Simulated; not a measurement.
## Dielectric response of SiO2 (110) films

Wanted: ε of rutile SiO2 (110) by finite fields on slabs, and the band edges against the vacuum where run.

Program: an electronic-structure code. Level of theory: plane-wave DFT, PBEsol, built-in PAW. Results are calculated unless marked as measured.

### Step 1. The structure

The cell holds 12 atoms: 8 O and 4 Si. Its edges and angles: a = 2.670 Å, b = 5.911 Å, c = 23.249 Å, α = 90.0°, β = 90.0°, γ = 90.0°. It derives from SiO2 (rutile SiO2). Vacuum lies along c.

### Step 2. Relaxation, 12 atoms, units 2

The structure is relaxed first, because levels and dipoles at a surface follow the positions of the outer atoms.

The input, input.yaml:

```yaml
crystal:
  lattice:
    - [2.67, 0.0, 0.0]
    - [0.0, 5.91141269, 0.0]
    - [0.0, 0.0, 23.2493344694]
  atoms:
    - { symbol: O, position: [0.0, 0.5, 0.3871078551] }
    - { symbol: Si, position: [0.0, 0.0, 0.4364346031] }
    - { symbol: Si, position: [0.5, 0.5, 0.4364346031] }
    - { symbol: O, position: [0.5, 0.806, 0.4364346031] }
    - { symbol: O, position: [0.5, 0.194, 0.4364346031] }
    - { symbol: O, position: [0.0, 0.5, 0.4857613511] }
    - { symbol: O, position: [0.0, 0.0, 0.5142386489] }
    - { symbol: Si, position: [0.0, 0.5, 0.5635653969] }
    - { symbol: Si, position: [0.5, 0.0, 0.5635653969] }
    - { symbol: O, position: [0.5, 0.306, 0.5635653969] }
    - { symbol: O, position: [0.5, 0.694, 0.5635653969] }
    - { symbol: O, position: [0.0, 0.0, 0.6128921449] }
kpoints:
  mp_grid: { grid: [10, 6, 1] }
hamiltonian:
  xc: pbesol
scf:
  occupations: { method: fixed }
  convergence: { dr2_threshold: 1.0e-09 }
efield:
  axis: 3
  dipole_correction: true
  ramp_position: 0.97
  ramp_width: 0.06
relax:
  f_tol: 0.003
  max_steps: 100
output:
  write_potential: true
  write_density: true
  volumetric_format: npy
```

On the command line:

```bash
dft run input.yaml --threads 4 --pin off --max-ram 16384MiB --backend cpu --events-out ev --progress --plain --runs-dir out
```

Numbers of over 12 decimals in the logs are rounded to 6 here.

The log of the run:

```text
Engine: dft, aarch64-unknown-linux-gnu
Pseudopotentials: kind: paw
Pseudopotential: O, paw, valence charge 6, recommended cutoff 420 eV (normal), O.paw
Pseudopotential: Si, paw, valence charge 4, recommended cutoff 420 eV (normal), Si.paw
Functional definition: PBEsol
  exchange = pbesol_x
  correlation = pbesol_c
Crystal: 12 atoms, lattice volume = 366.955 Å³
Basis set: ecut = 420 eV, 7207 PW (Γ), exchange–correlation on 36×80×320 points (8 copies of the dense FFT grid, shifted against one another)
Bands: 44, of which v1, the nominal top of the filled ones, is band 32 counted from 1 (31 counted from 0)
Symmetry: 4 space group operations
k-points: 24 of 60
Non-local potential: O, projectors of the file, l = 0: 2, l = 1: 2, l = 2: 1
Non-local potential: Si, projectors of the file, l = 0: 2, l = 1: 2, l = 2: 2
PAW form: soft (Blöchl's): semilocal exchange-correlation on the pseudo side does not see the compensation charge
PAW frozen core: O, regenerated for the run's functional, and the local potential with it (the file was generated under x = pbe(κ = 0.804, μ = 0.219515), c = pbe(β = 0.066725))
PAW frozen core: Si, regenerated for the run's functional, and the local potential with it (the file was generated under x = pbe(κ = 0.804, μ = 0.219515), c = pbe(β = 0.066725))
PAW one-centre angular grid: O, 110 points (default); XC on 64 Gauss nodes
PAW one-centre angular grid: Si, 110 points (default); XC on 64 Gauss nodes
Initial density: superposition of atomic densities (neutral atoms: chi_scale 0, normalization atom), corrected by the library's trained network
Initial wavefunctions: pseudopotential atomic-orbital guess
Functional: x = pbesol(κ = 0.804, μ = 0.123457), c = pbesol(β = 0.046)
SCF iter   1: F=—  HF=-6981.048761 eV  |F-HF|=—  |Δ(HF+E_count)|=         —  Δρ=1.05e-2  dr2=4.90e-1  ethr=1.77e-3  p=0.000 e·Å  D=8.02e-15 V/Å  ΔV_dip=-0.00 eV  dr2_dipole=5.23e-10  V_vac-E_F(+/−)=6.77/6.77 eV  ⟨swp⟩=5.0  Hψ=5144  notcnv=0  defer=240
efield: sawtooth ramp at fractional position 0.9700 (set: `efield.ramp_position`, or a place that a band, a saddle search or an elastic batch's reference lends), width 0.0600; the density the first Hamiltonian is built on has a dipole p = 0.000 e·Å; the dipole correction subtracts the counter field D = 8.02e-15 V/Å, which shifts the + side's vacuum level by -0.00 eV against the − side's; the planar-averaged density in the ramp window peaks in size at 2.0e-6 e/Å³
preconditioner: auto → Resta (q_TF=auto, 2.039 Å⁻¹)  ε∞=1.9  [insulator: Δε(μ)=1.581 eV  Ē_g=16.107 eV  n_scr=40 (ndim 8)  ℏωp=15.5 eV  f_vac=0.684  ε∞_Penn≈1.9  vacuum switching on, ρ_ref=1.9e-2 e/Å³]
SCF iter   2: F=—  HF=-6980.928722 eV  |F-HF|=—  |Δ(HF+E_count)|=   1.20e-1  Δρ=5.55e-3  dr2=7.41e-2  ethr=7.65e-4  p=0.000 e·Å  D=6.65e-6 V/Å  ΔV_dip=-0.00 eV  dr2_dipole=2.39e-10  V_vac-E_F(+/−)=7.03/7.03 eV  ⟨swp⟩=3.1  Hψ=2178  notcnv=0  defer=240
density mixer auto → msr1: gapped (density of states about μ 0.19 of a free-electron gas's, 40 screened modes)
SCF iter   3: F=—  HF=-6980.911551 eV  |F-HF|=—  |Δ(HF+E_count)|=   1.72e-2  Δρ=1.40e-3  dr2=7.27e-3  ethr=1.16e-4  p=0.000 e·Å  D=3.81e-6 V/Å  ΔV_dip=-0.00 eV  dr2_dipole=1.09e-10  V_vac-E_F(+/−)=7.07/7.07 eV  ⟨swp⟩=2.8  Hψ=2080  notcnv=0  defer=240
SCF iter   4: F=—  HF=-6980.909918 eV  |F-HF|=—  |Δ(HF+E_count)|=   1.63e-3  Δρ=8.54e-4  dr2=1.69e-3  ethr=1.14e-5  p=-0.000 e·Å  D=-1.02e-6 V/Å  ΔV_dip=0.00 eV  dr2_dipole=1.54e-11  V_vac-E_F(+/−)=7.07/7.07 eV  ⟨swp⟩=3.2  Hψ=1970  notcnv=0  defer=240
SCF iter   5: F=—  HF=-6980.909684 eV  |F-HF|=—  |Δ(HF+E_count)|=   2.34e-4  Δρ=1.50e-4  dr2=3.47e-5  ethr=2.64e-6  p=-0.000 e·Å  D=-8.77e-7 V/Å  ΔV_dip=0.00 eV  dr2_dipole=7.05e-12  V_vac-E_F(+/−)=7.10/7.10 eV  ⟨swp⟩=2.3  Hψ=1623  notcnv=0  defer=240
SCF iter   6: F=—  HF=-6980.909700 eV  |F-HF|=—  |Δ(HF+E_count)|=   1.62e-5  Δρ=4.15e-5  dr2=3.23e-6  ethr=5.43e-8  p=0.000 e·Å  D=2.66e-7 V/Å  ΔV_dip=-0.00 eV  dr2_dipole=1.30e-12  V_vac-E_F(+/−)=7.10/7.10 eV  ⟨swp⟩=2.7  Hψ=1982  notcnv=0  defer=240
SCF iter   7: F=—  HF=-6980.909643 eV  |F-HF|=—  |Δ(HF+E_count)|=   5.70e-5  Δρ=1.20e-5  dr2=3.29e-7  ethr=5.05e-9  p=-0.000 e·Å  D=-1.48e-7 V/Å  ΔV_dip=0.00 eV  dr2_dipole=1.97e-13  V_vac-E_F(+/−)=7.10/7.10 eV  ⟨swp⟩=2.3  Hψ=1873  notcnv=0  defer=240
SCF iter   8: F=—  HF=-6980.909643 eV  |F-HF|=—  |Δ(HF+E_count)|=   6.69e-8  Δρ=5.27e-6  dr2=6.88e-8  ethr=5.13e-10  p=-0.000 e·Å  D=-3.40e-8 V/Å  ΔV_dip=0.00 eV  dr2_dipole=1.62e-14  V_vac-E_F(+/−)=7.10/7.10 eV  ⟨swp⟩=3.0  Hψ=2071  notcnv=0  defer=240
SCF iter   9: F=—  HF=-6980.909643 eV  |F-HF|=—  |Δ(HF+E_count)|=  3.52e-10  Δρ=9.08e-7  dr2=2.10e-9  ethr=1.08e-10  p=-0.000 e·Å  D=-3.95e-8 V/Å  ΔV_dip=0.00 eV  dr2_dipole=5.52e-15  V_vac-E_F(+/−)=7.10/7.10 eV  ⟨swp⟩=2.2  Hψ=1669  notcnv=0  defer=240
SCF iter  10: F=-6980.909643 eV  HF=-6980.909643 eV  |F-HF|=1.55e-11  |Δ(HF+E_count)|=   2.20e-9  Δρ=2.02e-7  dr2=1.09e-10  ethr=1.56e-12  p=-0.000 e·Å  D=-6.54e-8 V/Å  ΔV_dip=0.00 eV  dr2_dipole=6.53e-14  V_vac-E_F(+/−)=7.10/7.10 eV  ⟨swp⟩=10.2  Hψ=7329  notcnv=0
SCF 1 converged in 10 iterations: F = -6980.909643 eV  dr2 = 1.09e-10
  greatest PAW one-centre occupation: 0.864 electrons in one spin orbital (limit 2), on the O atom at site 0 (counted from 0), in its partial waves of l = 0
relax step   1: F+E_penalty+E_count = -6980.90964293 eV  Δ(F+E_penalty+E_count) = +0.000e0 eV  max|allowed force component| = 5.224e0 eV/Å  Δτ_max = 0.0000 Å  (10 SCF iters, accepted)
Initial density: handed on by an earlier stage of this run
Initial wavefunctions: those handed on with the density
iter 1 solved again at ethr=7.45e-4 eV; its pass at ethr=3.10e-3 eV (dr2=4.77e-1 eV) is discarded
SCF iter   1: F=—  HF=-6982.628256 eV  |F-HF|=—  |Δ(HF+E_count)|=         —  Δρ=1.26e-2  dr2=4.77e-1  ethr=7.45e-4  p=-0.000 e·Å  D=-6.54e-8 V/Å  ΔV_dip=0.00 eV  dr2_dipole=7.77e-13  V_vac-E_F(+/−)=7.37/7.37 eV  ⟨swp⟩=1.0  Hψ=4799  notcnv=0  defer=240
efield: sawtooth ramp at fractional position 0.9700 (set: `efield.ramp_position`, or a place that a band, a saddle search or an elastic batch's reference lends), width 0.0600; the density the first Hamiltonian is built on has a dipole p = -0.000 e·Å; the dipole correction subtracts the counter field D = -6.54e-8 V/Å, which shifts the + side's vacuum level by +0.00 eV against the − side's; the planar-averaged density in the ramp window peaks in size at 4.0e-6 e/Å³
[...]
relax step   6: F+E_penalty+E_count = -6983.58790979 eV  Δ(F+E_penalty+E_count) = -1.305e-2 eV  max|allowed force component| = 3.259e-2 eV/Å  Δτ_max = 0.0158 Å  (9 SCF iters, accepted)
[...]
relax step   7: F+E_penalty+E_count = -6983.58812392 eV  Δ(F+E_penalty+E_count) = -2.141e-4 eV  max|allowed force component| = 1.604e-2 eV/Å  Δτ_max = 0.0048 Å  (7 SCF iters, accepted)
SCF iter   1: F=—  HF=-6983.588275 eV  |F-HF|=—  |Δ(HF+E_count)|=         —  Δρ=1.79e-4  dr2=8.40e-5  ethr=1.29e-6  p=-0.000 e·Å  D=-2.39e-8 V/Å  ΔV_dip=0.00 eV  dr2_dipole=2.38e-14  V_vac-E_F(+/−)=8.15/8.15 eV  ⟨swp⟩=2.1  Hψ=2255  notcnv=0  defer=240
efield: sawtooth ramp at fractional position 0.9700 (set: `efield.ramp_position`, or a place that a band, a saddle search or an elastic batch's reference lends), width 0.0600; the density the first Hamiltonian is built on has a dipole p = -0.000 e·Å; the dipole correction subtracts the counter field D = -2.39e-8 V/Å, which shifts the + side's vacuum level by +0.00 eV against the − side's; the planar-averaged density in the ramp window peaks in size at 1.9e-6 e/Å³
preconditioner: auto → Resta (q_TF=auto, 2.039 Å⁻¹)  ε∞=1.9  [insulator: Δε(μ)=4.222 eV  Ē_g=16.589 eV  n_scr=40 (ndim 8)  ℏωp=15.5 eV  f_vac=0.682  ε∞_Penn≈1.9  vacuum switching on, ρ_ref=2.0e-2 e/Å³]
SCF iter   2: F=—  HF=-6983.588246 eV  |F-HF|=—  |Δ(HF+E_count)|=   2.96e-5  Δρ=8.93e-5  dr2=1.66e-5  ethr=1.31e-7  p=-0.000 e·Å  D=-7.05e-8 V/Å  ΔV_dip=0.00 eV  dr2_dipole=7.48e-15  V_vac-E_F(+/−)=8.16/8.16 eV  ⟨swp⟩=2.0  Hψ=1818  notcnv=0  defer=208  κ⁻¹=1.0e0(r=1)
density mixer auto → broyden: gapped, where msr1 would fit the directions that read negative (density of states about μ 0.00 of a free-electron gas's, 40 screened modes)
SCF iter   3: F=—  HF=-6983.588241 eV  |F-HF|=—  |Δ(HF+E_count)|=   4.34e-6  Δρ=2.75e-5  dr2=1.24e-6  ethr=2.59e-8  p=-0.000 e·Å  D=-3.11e-8 V/Å  ΔV_dip=0.00 eV  dr2_dipole=7.31e-15  V_vac-E_F(+/−)=8.16/8.16 eV  ⟨swp⟩=2.0  Hψ=1492  notcnv=0  defer=191  κ⁻¹=1.6e-1(r=2)
SCF iter   4: F=—  HF=-6983.588187 eV  |F-HF|=—  |Δ(HF+E_count)|=   5.41e-5  Δρ=1.12e-5  dr2=1.90e-7  ethr=1.94e-9  p=-0.000 e·Å  D=-3.45e-9 V/Å  ΔV_dip=0.00 eV  dr2_dipole=1.37e-14  V_vac-E_F(+/−)=8.16/8.16 eV  ⟨swp⟩=2.3  Hψ=1720  notcnv=0  defer=191  κ⁻¹=1.2e-2(r=3)
SCF iter   5: F=—  HF=-6983.588187 eV  |F-HF|=—  |Δ(HF+E_count)|=   2.56e-8  Δρ=2.29e-6  dr2=1.10e-8  ethr=2.97e-10  p=-0.000 e·Å  D=-4.47e-8 V/Å  ΔV_dip=0.00 eV  dr2_dipole=3.87e-15  V_vac-E_F(+/−)=8.16/8.16 eV  ⟨swp⟩=2.0  Hψ=1536  notcnv=0  defer=191  κ⁻¹=6.1e-4(r=4)
SCF iter   6: F=—  HF=-6983.588187 eV  |F-HF|=—  |Δ(HF+E_count)|=   3.46e-9  Δρ=8.02e-7  dr2=1.76e-9  ethr=1.72e-11  p=-0.000 e·Å  D=-2.32e-8 V/Å  ΔV_dip=0.00 eV  dr2_dipole=5.70e-14  V_vac-E_F(+/−)=8.16/8.16 eV  ⟨swp⟩=3.2  Hψ=2041  notcnv=0  defer=191  κ⁻¹=4.9e-5(r=5)
SCF iter   7: F=-6983.588187 eV  HF=-6983.588187 eV  |F-HF|=1.66e-10  |Δ(HF+E_count)|=  4.16e-10  Δρ=2.40e-7  dr2=1.05e-10  ethr=1.56e-12  p=0.000 e·Å  D=6.02e-8 V/Å  ΔV_dip=-0.00 eV  dr2_dipole=5.95e-15  V_vac-E_F(+/−)=8.16/8.16 eV  ⟨swp⟩=9.2  Hψ=6872  notcnv=0
SCF 8 converged in 7 iterations: F = -6983.588187 eV  dr2 = 1.05e-10
relax step   8: F+E_penalty+E_count = -6983.58818733 eV  Δ(F+E_penalty+E_count) = -6.341e-5 eV  max|allowed force component| = 6.626e-4 eV/Å  Δτ_max = 0.0021 Å  (7 SCF iters, accepted)
NSCF: frozen V_eff on 24 k-points
the band table was solved once a step of the walk had ended and its energy, with any forces and stress, was formed, with the checks that follow a solve (8686 applications of the Hamiltonian). They found nothing against the state; the energy, forces and stress were not computed again (output.eigenvalues in the input reference)
WARN: The output density's exchange-correlation potential varies sharply where the density is thin. Do not read a vacuum level from v_tot or v_xc, or from such a field of the output density. On a cell that repeats whose density bears no net charge and no dipole along the vacuum's axis use v_es (v_loc + v_h of the components); under efield.dipole_correction with no amplitude use v_es + v_field, which holds any externa [...]
SCF converged after 7 iterations
Stability not checked: this state was not tested for a lower state beside it, because the mixer in use, unlike msr1, does not test its closes by its own steps (another_mixer; see scf.mixing.algorithm and scf.lower_state_search)
Free energy (F): -6983.588187 eV
Harris-Foulkes:  -6983.588187 eV  (|F-HF|=1.66e-10)
Internal energy: -6983.588187 eV  (E = F + TS)
E sigma→0 (E₀):  -6983.588187 eV
Fermi energy:    -3.438618 eV
Dipole field:    D = -0.000000 V/Å  (p = -0.000000 e·Å, saw-weighted, corrected)
Work function:   Φ+ = 8.1569 eV   Φ− = 8.1569 eV
Levels:          The Fermi level and band energies are counted from a zero that moves with the ramp; work functions are not
--- Per-component energies (eV) ---
  E_band       = -719.665921
  E_kinetic    = 1607.799594
  E_local      = -52083.919879  (includes V_loc(G=0)·N_el)
  E_nonlocal   = 476.881078
  E_hartree    = 25264.864583
  E_xc         = -810.528891
  E_vxc        = -947.967259  (∫ρ·V_xc dr)
  E_paw        = -3219.859302  (= ΣΔE_a)
  E_vpaw       = -302.209403  (= ΣTr[D̂ρ^β])
  E_aug_tail   = 0.020296  (compensation charges beyond the density's cutoff)
  E_efield     = 0.000000  (sawtooth field / dipole correction)
  E_vefield    = -0.000000  (∫n·V_field dr)
  E_ewald      = 21780.745787
  E_core_change = 0.408546  (= ΣΔE_core)
  E_smearing   = -0.000000  (= −TS)
  E_closure    = -0.000000  (closes the sum)
  Σ components = -6983.588187   (vs F -6983.588187, Δ=0.00e0)
--- Forces (eV/Å), atoms counted from 1 ---
  atom   1  O      0.00000000     0.00000000     0.00047121
  atom   2  Si     0.00000000     0.00000000     0.00039949
  atom   3  Si     0.00000000    -0.00000000    -0.00062961
  atom   4  O      0.00000000     0.00014378    -0.00026604
  atom   5  O      0.00000000    -0.00014378    -0.00026604
  atom   6  O      0.00000000    -0.00000000    -0.00065939
  atom   7  O      0.00000000     0.00000000     0.00066259
  atom   8  Si     0.00000000    -0.00000000    -0.00040227
  atom   9  Si     0.00000000     0.00000000     0.00062765
  atom  10  O      0.00000000     0.00014395     0.00026691
  atom  11  O      0.00000000    -0.00014395     0.00026691
  atom  12  O      0.00000000    -0.00000000    -0.00047106
  max |Σ_I F_I| component: 3.48e-7 eV/Å
--- Band table (eV; the first three rows and the last of 24) ---
  k-point 0: bands = [... 28 lower, -4.7255, -4.5321, -3.6717, -3.4386, 0.7866, 1.5047, 3.2327, 3.6349, ... 8 higher]
  k-point 1: bands = [... 28 lower, -4.7474, -4.5622, -3.8012, -3.5542, 0.9528, 1.5292, 3.3880, 3.7483, ... 8 higher]
  k-point 2: bands = [... 28 lower, -4.8543, -4.6506, -4.0051, -3.8260, 1.2893, 1.5700, 3.7482, 3.9672, ... 8 higher]
  k-point 23: bands = [... 28 lower, -4.4278, -4.4278, -4.0464, -4.0464, 2.5465, 2.5465, 4.2251, 4.2251, ... 8 higher]
--- Relaxed structure (8 steps of the walk, 8 accepted, 0 SCFs on fresh bases) ---
  F+E_penalty+E_count = -6983.58818733 eV   max|allowed force component| = 6.626e-4 eV/Å
  atoms:
    - { symbol: O, position: [0.0, 0.500000, 0.381328] }
    - { symbol: Si, position: [0.0, 2.2122030950069744e-18, 0.446608] }
    - { symbol: Si, position: [0.5, 0.500000, 0.423723] }
    - { symbol: O, position: [0.5, 0.813663, 0.431649] }
    - { symbol: O, position: [0.5, 0.186337, 0.431649] }
    - { symbol: O, position: [0.0, 0.500000, 0.481660] }
    - { symbol: O, position: [0.0, 8.866185089334108e-19, 0.518340] }
    - { symbol: Si, position: [0.0, 0.500000, 0.553392] }
    - { symbol: Si, position: [0.5, 2.7663460468870503e-18, 0.576277] }
    - { symbol: O, position: [0.5, 0.313663, 0.568351] }
    - { symbol: O, position: [0.5, 0.686337, 0.568351] }
    - { symbol: O, position: [0.0, 1.2530531908265316e-18, 0.618672] }
```

Wall time 71 s (4 threads of Arm Neoverse V1, shared host); peak memory 0.83 GiB.

Relaxation path:

```csv
step,energy less that of the first step (eV),largest force component (eV/Å)
1,0.0000,5.2242
2,-1.5888,4.0309
3,-2.4060,2.6654
4,-2.5127,1.7336
5,-2.6652,0.4139
6,-2.6783,0.0326
7,-2.6785,0.0160
8,-2.6785,0.0007
```

The run keeps the 4 symmetry operations that it works with, so distortions that break them were not tested.

The atoms that moved most (Å):

```csv
atom,dx,dy,dz,length
Si9,0.000,0.000,0.296,0.296
Si3,0.000,0.000,-0.296,0.296
Si2,0.000,0.000,0.237,0.237
Si8,0.000,0.000,-0.237,0.237
O12,0.000,0.000,0.134,0.134
O1,0.000,0.000,-0.134,0.134
O5,0.000,-0.045,-0.111,0.120
O4,0.000,0.045,-0.111,0.120
```

This step gave:

- gap on the k-mesh: 4.225 eV
- dipole along the normal: -3.32e-8 e·Å
- ionisation energy, upper face: 8.157 eV
- electron affinity, upper face: 3.932 eV

Running mean over 2.956 Å of the planar mean; the ramp of the sawtooth is left out. Table of electron's electrostatic potential energy less the highest filled level by z:

```csv
z (Å),electron's electrostatic potential energy less the highest filled level (eV)
3,8.16
4,8.16
5,8.16
6,8.15
7,7.81
8,4.99
9,-2.72
10,-6.61
11,-7.05
12,-6.85
13,-6.85
14,-4.18
15,3.48
16,7.38
17,8.14
18,8.16
19,8.16
20,8.16
```

The relaxation took 8 steps and lowered the energy by 2.7 eV; the largest force on the free atoms ends at 6.6e-4 eV/Å.

The gap is 4.23 eV, with the valence edge 8.16 eV and the conduction edge 3.93 eV under the upper vacuum level.

### Step 3. Single point on the relaxed film, 12 atoms, units 2

The film was relaxed beforehand; a single point on the relaxed positions gives its levels and potential.

The input, input.yaml:

```yaml
crystal:
  lattice:
    - [2.67, 0.0, 0.0]
    - [0.0, 5.91141269, 0.0]
    - [0.0, 0.0, 23.2493344694]
  atoms:
    - { symbol: O, position: [0.0, 0.5, 0.381327777] }
    - { symbol: Si, position: [0.0, 0.0, 0.4466079432] }
    - { symbol: Si, position: [0.5, 0.5, 0.4237230849] }
    - { symbol: O, position: [0.5, 0.8136627629, 0.4316489812] }
    - { symbol: O, position: [0.5, 0.1863372371, 0.4316489812] }
    - { symbol: O, position: [0.0, 0.5, 0.4816596771] }
    - { symbol: O, position: [0.0, 0.0, 0.5183403217] }
    - { symbol: Si, position: [0.0, 0.5, 0.5533920579] }
    - { symbol: Si, position: [0.5, 0.0, 0.5762769165] }
    - { symbol: O, position: [0.5, 0.3136627613, 0.5683510176] }
    - { symbol: O, position: [0.5, 0.6863372387, 0.5683510176] }
    - { symbol: O, position: [0.0, 0.0, 0.618672224] }
kpoints:
  mp_grid: { grid: [10, 6, 1] }
hamiltonian:
  xc: pbesol
scf:
  occupations: { method: fixed }
  convergence: { dr2_threshold: 1.0e-09 }
efield:
  axis: 3
  dipole_correction: true
  ramp_position: 0.97
  ramp_width: 0.06
output:
  eigenvalues: true
  write_potential: true
  write_density: true
  volumetric_format: npy
```

The log of the run:

```text
[...]
Crystal: 12 atoms, lattice volume = 366.955 Å³
Basis set: ecut = 420 eV, 7207 PW (Γ)
Bands: 44, of which v1, the nominal top of the filled ones, is band 32 counted from 1 (31 counted from 0)
Symmetry: 4 space group operations
k-points: 24 of 60
[...]
SCF iter   1: F=—  HF=-6983.645521 eV  |F-HF|=—  |Δ(HF+E_count)|=         —  Δρ=7.56e-3  dr2=1.92e-1  ethr=1.77e-3  p=0.000 e·Å  D=2.97e-8 V/Å  ΔV_dip=-0.00 eV  dr2_dipole=1.49e-8  V_vac-E_F(+/−)=7.59/7.59 eV  ⟨swp⟩=6.0  Hψ=5158  notcnv=0  defer=240
[...]
SCF iter   9: F=-6983.588117 eV  HF=-6983.588117 eV  |F-HF|=3.77e-10  |Δ(HF+E_count)|=   2.47e-9  Δρ=4.16e-7  dr2=2.97e-10  ethr=1.56e-12  p=0.000 e·Å  D=4.91e-9 V/Å  ΔV_dip=-0.00 eV  dr2_dipole=2.22e-14  V_vac-E_F(+/−)=8.16/8.16 eV  ⟨swp⟩=20.0  Hψ=7677  notcnv=0
SCF 1 converged in 9 iterations: F = -6983.588117 eV  dr2 = 2.97e-10
[...]
SCF converged after 9 iterations
Free energy (F): -6983.588117 eV
[...]
Internal energy: -6983.588117 eV  (E = F + TS)
E sigma→0 (E₀):  -6983.588117 eV
Fermi energy:    -3.438656 eV
Dipole field:    D = 0.000000 V/Å  (p = 0.000000 e·Å, saw-weighted, corrected)
Work function:   Φ+ = 8.1570 eV   Φ− = 8.1569 eV
[...]
--- Band table (eV; the first three rows and the last of 24) ---
  k-point 0: bands = [... 28 lower, -4.7255, -4.5321, -3.6718, -3.4387, 0.7866, 1.5047, 3.2327, 3.6349, ... 8 higher]
  k-point 1: bands = [... 28 lower, -4.7475, -4.5622, -3.8013, -3.5542, 0.9528, 1.5292, 3.3880, 3.7484, ... 8 higher]
  k-point 2: bands = [... 28 lower, -4.8544, -4.6506, -4.0051, -3.8261, 1.2894, 1.5700, 3.7483, 3.9672, ... 8 higher]
  k-point 23: bands = [... 28 lower, -4.4278, -4.4278, -4.0465, -4.0465, 2.5465, 2.5465, 4.2251, 4.2251, ... 8 higher]
```

Elapsed: 14 s, on 4 threads; peak memory 0.9 GiB.

The column dr2 measures how far the density is from self-consistency, as an energy; F and HF (Harris–Foulkes) agree once it is small.

This step gave:

```
dipole along the normal : 3.10e-7 e·Å
```

Running mean over 2.956 Å of the planar mean; the ramp of the sawtooth is left out. The electron's electrostatic potential energy less the highest filled level by z:

```csv
z (Å),electron's electrostatic potential energy less the highest filled level (eV)
3,8.16
4,8.16
5,8.16
6,8.15
7,7.81
8,4.99
9,-2.72
10,-6.61
11,-7.05
12,-6.85
13,-6.85
14,-4.18
15,3.48
16,7.38
17,8.14
18,8.16
19,8.16
20,8.16
```

The gap is 4.23 eV, with the valence edge 8.16 eV and the conduction edge 3.93 eV under the upper vacuum level.

(Part 1 of 5 ends here.)

[Logs are printed without paths, hosts, clocks, repeated set-up lines and the standing remarks that a program may print on its own settings, such as how far it seeks lower states.]

[Hosts, paths, dates, database ids (printed as entryN), source tags and the programs' standing remarks are cut or masked in the printed files.]

[Maps of the electrostatic potential energy from the program leave out the sawtooth potential of an applied field or a dipole correction, so their vacuum need not be flat; planar profiles and work functions include it.]
